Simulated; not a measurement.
# Simulated STM of Ta(110)-(rectangular two-atom cell)-O, hollow site, part 3 of 3

Wanted: filled- and empty-state images of Ta(110)-(rectangular two-atom cell)-O, hollow site.

Plane-wave DFT, LDA, built-in PAW (the session's first sound run).

So far, work function, upper face (eV): step 2 (relaxation) 4.90.

## Step 3: Band densities for the images (continued)

Level of this step: plane-wave DFT, LDA, built-in PAW; Tersoff-Hamann images.

Band density in the ca plane at fractional y = 0.000, with atoms of Ta and O within 0.2 Å of it.

Values in Å⁻³, 7 rows by 16 columns, each cell a mean:
```
0.10 0.09 0.04 0.04 0.05 0.08 0.04 0.02 0.06 0.02 0.00 0.00 0.00 0.00 0.00 0.00
0.06 0.04 0.03 0.05 0.04 0.04 0.02 0.02 0.11 0.05 0.00 0.00 0.00 0.00 0.00 0.00
0.04 0.03 0.05 0.06 0.04 0.03 0.03 0.10 0.03 0.01 0.00 0.00 0.00 0.00 0.00 0.00
0.04 0.03 0.07 0.07 0.05 0.03 0.06 0.09 0.06 0.00 0.00 0.00 0.00 0.00 0.00 0.00
0.05 0.03 0.04 0.06 0.04 0.03 0.05 0.08 0.03 0.00 0.00 0.00 0.00 0.00 0.00 0.00
0.08 0.05 0.02 0.04 0.04 0.05 0.04 0.08 0.03 0.00 0.00 0.00 0.00 0.00 0.00 0.00
0.11 0.11 0.04 0.04 0.06 0.08 0.05 0.05 0.01 0.00 0.00 0.00 0.00 0.00 0.00 0.00
```
Columns run along c (16.0 Å, from fractional 0.31 to 0.93 of the cell), rows up along a (4.7 Å). Atoms in or near the plane, at fractional coordinates: Ta at (0.33, 0.00), Ta at (0.42, 0.50), Ta at (0.51, 0.99), Ta at (0.59, 0.46), O at (0.64, 0.80).

Band density in the ca plane at fractional y = 0.000, with atoms of Ta and O within 0.2 Å of it.

Values in Å⁻³, 7 rows by 16 columns, each cell a mean:
```
0.21 0.18 0.09 0.07 0.12 0.19 0.12 0.05 0.13 0.04 0.00 0.00 0.00 0.00 0.00 0.00
0.13 0.09 0.07 0.10 0.08 0.11 0.06 0.04 0.23 0.11 0.00 0.00 0.00 0.00 0.00 0.00
0.08 0.07 0.12 0.16 0.09 0.07 0.09 0.19 0.06 0.02 0.00 0.00 0.00 0.00 0.00 0.00
0.07 0.08 0.19 0.18 0.11 0.07 0.13 0.18 0.13 0.01 0.00 0.00 0.00 0.00 0.00 0.00
0.09 0.07 0.10 0.14 0.09 0.08 0.11 0.16 0.08 0.01 0.00 0.00 0.00 0.00 0.00 0.00
0.16 0.11 0.07 0.09 0.09 0.13 0.11 0.16 0.06 0.01 0.00 0.00 0.00 0.00 0.00 0.00
0.24 0.21 0.10 0.07 0.14 0.19 0.15 0.11 0.03 0.00 0.00 0.00 0.00 0.00 0.00 0.00
```
Columns run along c (16.0 Å, from fractional 0.31 to 0.93 of the cell), rows up along a (4.7 Å). Atoms in or near the plane, at fractional coordinates: Ta at (0.33, 0.00), Ta at (0.42, 0.50), Ta at (0.51, 0.99), Ta at (0.59, 0.46), O at (0.64, 0.80).

By hand: a state at energy E under a flat barrier decays with κ = 0.512 √(barrier in eV) Å⁻¹. For the window at +0.2 V the mean barrier is 4.87 − (+0.10) = 4.77 eV, so κ = 1.12 Å⁻¹ for states at the zone centre; the fit gives 1.22 Å⁻¹. It is larger, as for states with momentum along the surface, which decay faster.

Over the biases and setpoints the corrugation runs from 0.18 to 0.69 Å.

## Step 4: Another functional: hamiltonian.xc = "pbe"

This step: plane-wave DFT, PBE, built-in PAW; Tersoff-Hamann images, but for the change named below.

The geometry is kept and the functional is PBE; other changes against the main runs: but for the change named below files.

Input file input.yaml:

```yaml
crystal:
  lattice:
    - [4.6810468915, 0.0, 0.0]
    - [0.0, 3.31, 0.0]
    - [0.0, 0.0, 25.826932816]
  atoms:
    - { symbol: Ta, position: [0.0, 0.0, 0.3291137999] }
    - { symbol: Ta, position: [0.5, 0.5, 0.3291137999] }
    - { symbol: Ta, position: [0.0, 0.5, 0.4197371605] }
    - { symbol: Ta, position: [0.5, 0.0, 0.4197371605] }
    - { symbol: Ta, position: [-0.00730048, 0.0, 0.5061688349] }
    - { symbol: Ta, position: [0.4907536913, 0.5, 0.5067109719] }
    - { symbol: Ta, position: [-0.0451078344, 0.5, 0.5969669534] }
    - { symbol: Ta, position: [0.4600051726, 0.0, 0.5902135323] }
    - { symbol: O, position: [0.8043921425, 0.0, 0.636818038] }
kpoints:
  mp_grid: { grid: [14, 18, 1] }
hamiltonian:
  xc: pbe
scf:
  occupations: { method: fermi_dirac, width: 0.05 }
  convergence: { dr2_threshold: 1.0e-09 }
  n_extra_bands: 20
efield:
  axis: 3
  dipole_correction: true
  ramp_position: 0.97
  ramp_width: 0.06
output:
  band_densities: [{ e_range: [-0.7, 0] }, { e_range: [0, 0.7] }]
  write_potential: true
  write_density: true
  volumetric_format: npy
```

Started as:

```sh
$ dft run input.yaml --threads 4 --pin off --max-ram 6144MiB --backend cpu --events-out ev --progress --plain --runs-dir out
```

Numbers of over 12 decimals in the logs are rounded to 6 here.

What it wrote:

```text
[...]
Crystal: 9 atoms, lattice volume = 400.169 Å³
Basis set: ecut = 420 eV, 7883 PW (Γ)
Bands: 75, of which v1, the nominal top of the filled ones, is band 55 counted from 1 (54 counted from 0)
Symmetry: 2 space group operations
[...]
k-points: 80 of 252 (time reversal used)
[...]
SCF iter   1: F=—  HF=-80023.018066 eV  |F-HF|=—  |Δ(HF+E_count)|=         —  Δρ=6.95e-3  dr2=5.97e0  ethr=1.77e-3  p=0.042 e·Å  D=1.89e-2 V/Å  ΔV_dip=-0.49 eV  dr2_dipole=2.29e0  V_vac-E_F(+/−)=4.62/5.11 eV  ⟨swp⟩=7.8  Hψ=27593  notcnv=0  defer=526
[...]
SCF iter  10: F=-80022.911256 eV  HF=-80022.911256 eV  |F-HF|=1.31e-10  |Δ(HF+E_count)|=   2.36e-9  Δρ=2.69e-7  dr2=7.49e-10  ethr=1.00e-12  p=0.030 e·Å  D=1.36e-2 V/Å  ΔV_dip=-0.35 eV  dr2_dipole=1.42e-10  V_vac-E_F(+/−)=4.50/4.85 eV  ⟨swp⟩=12.9  Hψ=29556  notcnv=0
SCF 1 converged in 10 iterations: F = -80022.911256 eV  dr2 = 7.49e-10
[...]
SCF converged after 10 iterations
Free energy (F): -80022.911256 eV
[...]
Internal energy: -80022.835766 eV  (E = F + TS)
E sigma→0 (E₀):  -80022.873511 eV
Entropy (-TS):   -0.075490 eV (-8.388 meV/atom)
Fermi energy:    4.125428 eV
Dipole field:    D = 0.013577 V/Å  (p = 0.030026 e·Å, saw-weighted, corrected)
Work function:   Φ+ = 4.4965 eV   Φ− = 4.8472 eV
[...]
--- Band table (eV; the first three rows and the last of 80) ---
  k-point 0: bands = [... 51 lower, 3.8247, 4.3983, 4.5595, 4.7977, 4.8894, 5.1068, 5.1690, 5.4358, ... 16 higher]
  k-point 1: bands = [... 51 lower, 3.8038, 4.3197, 4.4608, 4.7139, 4.8388, 4.9717, 5.2687, 5.4669, ... 16 higher]
  k-point 2: bands = [... 51 lower, 3.7409, 4.0818, 4.2355, 4.5656, 4.6172, 4.9423, 5.2561, 5.4863, ... 16 higher]
  k-point 79: bands = [... 51 lower, 3.2843, 3.9672, 4.0652, 4.2092, 4.4099, 5.3430, 5.4185, 5.5403, ... 16 higher]
--- Band densities, each state counted as filled ---
  window                                       electrons  max residual (eV)  cut levels
  e_range: [-0.7, 0]                            8.349206             4.8e-6           0
  e_range: [0, 0.7]                             5.484127             4.5e-4           0
```

Wall time 23 s (4 threads of AMD EPYC 9R45 (Zen 5), shared host); peak memory 2.7 GiB.

This step gave:

| Quantity | Value |
| --- | --- |
| energy at zero smearing | -80022.8735 eV |
| work function, upper face | 4.497 eV |
| work function, lower face | 4.847 eV |
| dipole along the normal | 0.03003 e·Å |
| decay constant at -0.7 V | 1.255 Å⁻¹ |
| decay constant at +0.7 V | 1.117 Å⁻¹ |
| step between the vacuum levels | -0.3507 eV |

Tip height over the top atom over a1 and a2. Constant current at the density 1.529e-05 e/Å^3, sample bias -0.7 V.

Ten even steps from '0' (2.73 Å) to '9' (3.17 Å):
```
5667776543334455
5677776543334455
6677776543334455
6678877643233445
6778887643223345
6788887653222345
6789988653212345
6889998653111245
7899998753101245
7899998753100245
7899998753100235
7899998753100235
7899998753100235
7899998753100245
7899998753101245
6889998653111245
6789988653212345
6788887653222345
6778887643223345
6678877643233445
6677776543334455
5677776543334455
5667776543334455
5667776543334455
```
Columns: a1 from 0 to 0.938; rows upwards: a2 from 0 to 0.958.

Tip height over the top atom over a1 and a2. Constant current at the density 4.045e-05 e/Å^3, sample bias +0.7 V.

Ten even steps from '0' (2.60 Å) to '9' (3.23 Å):
```
4578888764200012
4678888764200012
4678888764200013
5678888764210013
5678998764210023
5788998765310024
6789998865310124
6789999875310124
6789999875310134
6899999875310135
6899999875311135
6899999875311135
6899999875311135
6899999875310135
6789999875310134
6789999875310124
6789998865310124
5788998765310024
5678998764210023
5678888764210013
4678888764200013
4678888764200012
4578888764200012
4577888764200012
```
Columns: a1 from 0 to 0.938; rows upwards: a2 from 0 to 0.958.

The work function comes to 4.50 eV, -0.38 eV from the first level.

## Step 5: Another functional: hamiltonian.xc = "rpbe"

This step: plane-wave DFT, RPBE, built-in PAW; Tersoff-Hamann images, but for the change named below.

The geometry is kept and the functional is RPBE; other changes against the main runs: but for the change named below files.

Edit input.yaml of step 4 so:

```diff
@@ -18,3 +18,3 @@
 hamiltonian:
-  xc: pbe
+  xc: rpbe
 scf:
```

What it wrote:

```text
[...]
Crystal: 9 atoms, lattice volume = 400.169 Å³
Basis set: ecut = 420 eV, 7883 PW (Γ)
Bands: 75, of which v1, the nominal top of the filled ones, is band 55 counted from 1 (54 counted from 0)
Symmetry: 2 space group operations
[...]
k-points: 80 of 252 (time reversal used)
[...]
SCF iter   1: F=—  HF=-80125.350421 eV  |F-HF|=—  |Δ(HF+E_count)|=         —  Δρ=7.12e-3  dr2=5.98e0  ethr=1.77e-3  p=0.042 e·Å  D=1.89e-2 V/Å  ΔV_dip=-0.49 eV  dr2_dipole=2.20e0  V_vac-E_F(+/−)=4.52/5.01 eV  ⟨swp⟩=7.8  Hψ=27546  notcnv=0  defer=520
[...]
SCF iter  11: F=-80125.239051 eV  HF=-80125.239051 eV  |F-HF|=1.02e-10  |Δ(HF+E_count)|=  6.69e-10  Δρ=8.65e-8  dr2=7.83e-11  ethr=1.00e-12  p=0.034 e·Å  D=1.55e-2 V/Å  ΔV_dip=-0.40 eV  dr2_dipole=6.05e-13  V_vac-E_F(+/−)=4.33/4.73 eV  ⟨swp⟩=14.0  Hψ=22597  notcnv=0
SCF 1 converged in 11 iterations: F = -80125.239051 eV  dr2 = 7.83e-11
[...]
SCF converged after 11 iterations
Free energy (F): -80125.239051 eV
[...]
Internal energy: -80125.163411 eV  (E = F + TS)
E sigma→0 (E₀):  -80125.201231 eV
Entropy (-TS):   -0.075640 eV (-8.404 meV/atom)
Fermi energy:    4.250853 eV
Dipole field:    D = 0.015505 V/Å  (p = 0.034290 e·Å, saw-weighted, corrected)
Work function:   Φ+ = 4.3325 eV   Φ− = 4.7330 eV
[...]
--- Band table (eV; the first three rows and the last of 80) ---
  k-point 0: bands = [... 51 lower, 3.9684, 4.5350, 4.6787, 4.9303, 5.0288, 5.2435, 5.2973, 5.5626, ... 16 higher]
  k-point 1: bands = [... 51 lower, 3.9455, 4.4546, 4.5817, 4.8507, 4.9697, 5.1073, 5.4038, 5.5912, ... 16 higher]
  k-point 2: bands = [... 51 lower, 3.8761, 4.2118, 4.3633, 4.6897, 4.7571, 5.0772, 5.3877, 5.6138, ... 16 higher]
  k-point 79: bands = [... 51 lower, 3.4103, 4.0840, 4.1794, 4.3234, 4.5220, 5.4428, 5.5165, 5.6376, ... 16 higher]
--- Band densities, each state counted as filled ---
  window                                       electrons  max residual (eV)  cut levels
  e_range: [-0.7, 0]                            8.333333             4.4e-6           0
  e_range: [0, 0.7]                             5.388889             4.8e-4           0
```

Elapsed: 23 s, on 4 threads; peak memory 2.7 GiB.

This step gave:

- energy at zero smearing: -80125.2012 eV
- work function, upper face: 4.333 eV
- work function, lower face: 4.733 eV
- dipole along the normal: 0.03429 e·Å
- decay constant at -0.7 V: 1.225 Å⁻¹
- decay constant at +0.7 V: 1.091 Å⁻¹
- step between the vacuum levels: -0.4005 eV

Tip height over the top atom over a1 and a2. Constant current at the density 1.769e-05 e/Å^3, sample bias -0.7 V.

Ten even steps from '0' (2.73 Å) to '9' (3.17 Å):
```
5667776543334455
5677776543334455
6677777543333445
6678877643333445
6778887643223345
6788887653222345
6789988653212345
6789998753111245
6899998753101235
7899998753100235
7899998753100135
7899998753100135
7899998753100135
7899998753100235
6899998753101235
6789998753111245
6789988653212345
6788887653222345
6778887643223345
6678877643333445
6677777543333445
5677776543334455
5667776543334455
5667776543334455
```
Columns: a1 from 0 to 0.938; rows upwards: a2 from 0 to 0.958.

Tip height over the top atom over a1 and a2. Constant current at the density 4.511e-05 e/Å^3, sample bias +0.7 V.

Ten even steps from '0' (2.61 Å) to '9' (3.23 Å):
```
4567888764200002
4578888764200012
4678888764210012
4678888764210013
5678998764310013
5788998765310023
5789998865310124
6789999875310124
6789999875310134
6789999875311134
6899999875321135
6899999875321135
6899999875321135
6789999875311134
6789999875310134
6789999875310124
5789998865310124
5788998765310023
5678998764310013
4678888764210013
4678888764210012
4578888764200012
4567888764200002
4567888764200002
```
Columns: a1 from 0 to 0.938; rows upwards: a2 from 0 to 0.958.

The work function comes to 4.33 eV, -0.54 eV from the first level.

## Step 6: The same run with other settings

This step: plane-wave DFT, LDA, built-in PAW; Tersoff-Hamann images.

A run with a changed input: it repeats the earlier run that gave the images with kpoints.mp_grid.grid from [14, 18, 1] to [3, 5, 1]; its output block differs too.

Edit input.yaml of step 5 so:

```diff
@@ -16,5 +16,5 @@
 kpoints:
-  mp_grid: { grid: [14, 18, 1] }
+  mp_grid: { grid: [3, 5, 1] }
 hamiltonian:
-  xc: rpbe
+  xc: lda
 scf:
```

What it wrote:

```text
[...]
Crystal: 9 atoms, lattice volume = 400.169 Å³
Basis set: ecut = 420 eV, 7883 PW (Γ)
Bands: 75, of which v1, the nominal top of the filled ones, is band 55 counted from 1 (54 counted from 0)
Symmetry: 2 space group operations
[...]
k-points: 6 of 15 (time reversal used)
[...]
SCF iter   1: F=—  HF=-78013.201342 eV  |F-HF|=—  |Δ(HF+E_count)|=         —  Δρ=8.82e-3  dr2=8.36e0  ethr=1.77e-3  p=0.042 e·Å  D=1.89e-2 V/Å  ΔV_dip=-0.49 eV  dr2_dipole=3.23e0  V_vac-E_F(+/−)=5.03/5.52 eV  ⟨swp⟩=8.3  Hψ=2117  notcnv=0  defer=32
[...]
SCF iter  11: F=-78013.016106 eV  HF=-78013.016106 eV  |F-HF|=2.62e-10  |Δ(HF+E_count)|=   2.17e-9  Δρ=2.15e-7  dr2=2.96e-10  ethr=1.00e-12  p=0.008 e·Å  D=3.76e-3 V/Å  ΔV_dip=-0.10 eV  dr2_dipole=2.89e-11  V_vac-E_F(+/−)=4.99/5.09 eV  ⟨swp⟩=15.2  Hψ=1875  notcnv=0
SCF 1 converged in 11 iterations: F = -78013.016106 eV  dr2 = 2.96e-10
[...]
SCF converged after 11 iterations
Free energy (F): -78013.016106 eV
[...]
Internal energy: -78012.927265 eV  (E = F + TS)
E sigma→0 (E₀):  -78012.971686 eV
Entropy (-TS):   -0.088841 eV (-9.871 meV/atom)
Fermi energy:    3.740990 eV
Dipole field:    D = 0.003754 V/Å  (p = 0.008301 e·Å, saw-weighted, corrected)
Work function:   Φ+ = 4.9938 eV   Φ− = 5.0908 eV
[...]
--- Band table (eV; the first three rows and the last of 6) ---
  k-point 0: bands = [... 51 lower, 3.4406, 4.0026, 4.2042, 4.4524, 4.4984, 4.7108, 4.8358, 5.1152, ... 16 higher]
  k-point 1: bands = [... 51 lower, 3.1255, 3.3051, 3.5543, 3.7820, 4.1007, 4.2714, 4.8284, 5.0748, ... 16 higher]
  k-point 2: bands = [... 51 lower, 2.8005, 3.0066, 3.1105, 3.3078, 3.5832, 4.1104, 4.2027, 4.3596, ... 16 higher]
  k-point 5: bands = [... 51 lower, 3.0913, 3.2993, 3.5016, 3.6729, 3.7559, 4.2007, 4.2714, 4.4437, ... 16 higher]
--- Band densities, each state counted as filled ---
  window                                       electrons  max residual (eV)  cut levels
  e_range: [-0.7, 0]                            9.466667             5.1e-6           0
  e_range: [0, 0.7]                             5.333333             1.1e-4           0
```

It took 2.2 s on 4 threads; peak memory 0.95 GiB; 7.7 s of CPU time.

| quantity | this run | earlier run | difference |
| --- | --- | --- | --- |
| work function, upper face (eV) | 4.994 | 4.872 | 0.12 |
| work function, lower face (eV) | 5.091 | 5.064 | 0.027 |
| dipole along the normal (e·Å) | 0.008301 | 0.01644 | -0.0081 |
| decay constant at -0.7 V (Å⁻¹) | 1.290 | 1.303 | -0.013 |
| corrugation at -0.7 V, setpoint from 3 Å (Å) | 0.5966 | 0.4498 | 0.15 |
| decay constant at +0.7 V (Å⁻¹) | 1.228 | 1.167 | 0.061 |
| corrugation at +0.7 V, setpoint from 3 Å (Å) | 0.5868 | 0.6318 | -0.045 |

What moves beyond 0.01 in its unit (for the dipole 0.5 % and 5e-5 e·Å, for corrugations under 0.1 Å a tenth of their size): dipole along the normal (-0.00814 e·Å), corrugation at -0.7 V, setpoint from 3 Å (+0.147 Å), work function, upper face (+0.122 eV), decay constant at +0.7 V (+0.0605 Å⁻¹) and corrugation at +0.7 V, setpoint from 3 Å (-0.045 Å), among others.

The change shows in the results, which are not taken further.

## Step 7: The same run with other settings

An input spoilt on purpose, to show how the run answers: it repeats the earlier run that gave the images with efield.axis from 3 to 2, and scf.max_iter set to 80; its output block differs too.

Edit input.yaml of step 6 so:

```diff
@@ -16,3 +16,3 @@
 kpoints:
-  mp_grid: { grid: [3, 5, 1] }
+  mp_grid: { grid: [14, 18, 1] }
 hamiltonian:
@@ -23,4 +23,5 @@
   n_extra_bands: 20
+  max_iter: 80
 efield:
-  axis: 3
+  axis: 2
   dipole_correction: true
```

What it wrote:

```text
scf.n_extra_bands = 20 over 55 filled bands (N_el = 110.0): the run solves 75 bands
Engine: dft, x86_64-unknown-linux-gnu
Pseudopotentials: kind: paw
Pseudopotential: Ta, paw, valence charge 13, recommended cutoff 420 eV (normal), Ta.paw
Pseudopotential: O, paw, valence charge 6, recommended cutoff 420 eV (normal), O.paw
Functional definition: SPW92
  exchange = slater_x
  correlation = pw_c
Crystal: 9 atoms, lattice volume = 400.169 Å³
Basis set: ecut = 420 eV, 7883 PW (Γ)
Bands: 75, of which v1, the nominal top of the filled ones, is band 55 counted from 1 (54 counted from 0)
Symmetry: 1 space group operations
k-points: 128 of 252 (time reversal used)
Non-local potential: Ta, projectors of the file, l = 0: 3, l = 1: 2, l = 2: 2, l = 3: 1
Non-local potential: O, projectors of the file, l = 0: 2, l = 1: 2, l = 2: 1
PAW form: soft (Blöchl's): semilocal exchange-correlation on the pseudo side does not see the compensation charge
PAW frozen core: Ta, regenerated for the run's functional, and the local potential with it (the file was generated under x = pbe(κ = 0.804, μ = 0.219515), c = pbe(β = 0.066725))
PAW frozen core: O, regenerated for the run's functional, and the local potential with it (the file was generated under x = pbe(κ = 0.804, μ = 0.219515), c = pbe(β = 0.066725))
PAW one-centre angular grid: Ta, 590 points (default); XC on 64 Gauss nodes
PAW one-centre angular grid: O, 110 points (default); XC on 64 Gauss nodes
Initial density: superposition of atomic densities (neutral atoms: chi_scale 0, normalization atom), corrected by the library's trained network
Initial wavefunctions: pseudopotential atomic-orbital guess
Functional: x = slater, c = lda
Error: efield: ion 0 (Ta) at fractional coordinate 0.0000 along the field axis lies inside the sawtooth ramp with 2 of the planes that the density is read on at each end, [0.8867, 0.1133] — the ramp must sit in vacuum (an ion there feels the fictitious reversed slope); set or move the ramp (efield.ramp_position / ramp_width) or move the geometry
```

It took 0.36 s on 4 threads; peak memory 1.5 GiB.

The program refused the input before any cycle.

The program's message: “Error: efield: ion 0 (Ta) at fractional coordinate 0.0000 along the field axis lies inside the sawtooth ramp with 2 of the planes that the density is read on at each end, [0.8867, 0.1133] — the ramp m …”

The fault put into the input: the field along an axis without vacuum.

## Step 8: What came out

| Quantity | Value |
| --- | --- |
| work function | 4.87 eV |
| filled states, sample bias -0.2 V, setpoint the mean density at 3 Å | corrugation 0.61 Å, highest 1.4 Å off the nearest upper atom (Ta) |
| filled states, sample bias -0.2 V, setpoint the mean density at 4.5 Å | corrugation 0.39 Å, highest 1.4 Å off the nearest upper atom (Ta) |
| filled states, sample bias -0.7 V, setpoint the mean density at 3 Å | corrugation 0.45 Å, highest 1.2 Å off the nearest upper atom (Ta) |
| filled states, sample bias -0.7 V, setpoint the mean density at 4.5 Å | corrugation 0.29 Å, highest 1.2 Å off the nearest upper atom (Ta) |
| filled states, sample bias -1.5 V, setpoint the mean density at 3 Å | corrugation 0.30 Å, highest 1.2 Å off the nearest upper atom (Ta) |
| filled states, sample bias -1.5 V, setpoint the mean density at 4.5 Å | corrugation 0.18 Å, highest 1.2 Å off the nearest upper atom (Ta) |
| empty states, sample bias +0.2 V, setpoint the mean density at 3 Å | corrugation 0.59 Å, highest 1.4 Å off the nearest upper atom (Ta) |
| empty states, sample bias +0.2 V, setpoint the mean density at 4.5 Å | corrugation 0.36 Å, highest 1.5 Å off the nearest upper atom (Ta) |
| empty states, sample bias +0.7 V, setpoint the mean density at 3 Å | corrugation 0.63 Å, highest 1.4 Å off the nearest upper atom (Ta) |
| empty states, sample bias +0.7 V, setpoint the mean density at 4.5 Å | corrugation 0.37 Å, highest 1.4 Å off the nearest upper atom (Ta) |
| empty states, sample bias +1.5 V, setpoint the mean density at 3 Å | corrugation 0.69 Å, highest 1.4 Å off the nearest upper atom (Ta) |
| empty states, sample bias +1.5 V, setpoint the mean density at 4.5 Å | corrugation 0.32 Å, highest 1.5 Å off the nearest upper atom (Ta) |

**Reading.** The bright spots lie over a site between the upper atoms in the filled states and over a site between the upper atoms in the empty states, with corrugations from 0.18 to 0.69 Å. Between 3 and 5 Å the density falls as exp(−2κz) with κ from 1.08 to 1.31 Å⁻¹, so the current drops by a factor of 8.7 to 14 per ångström. The Tersoff-Hamann model takes an s-wave tip and leaves out forces between tip and sample. The in-plane cell was held at the value typed in, not relaxed. Spin-orbit coupling is left out, which matters for the bands of elements this heavy.

[Logs are printed without paths, hosts, clocks, repeated set-up lines and the standing remarks that a program may print on its own settings, such as how far it seeks lower states.]

[Hosts, paths, dates, database ids (printed as entryN), source tags and the programs' standing remarks are cut or masked in the printed files.]
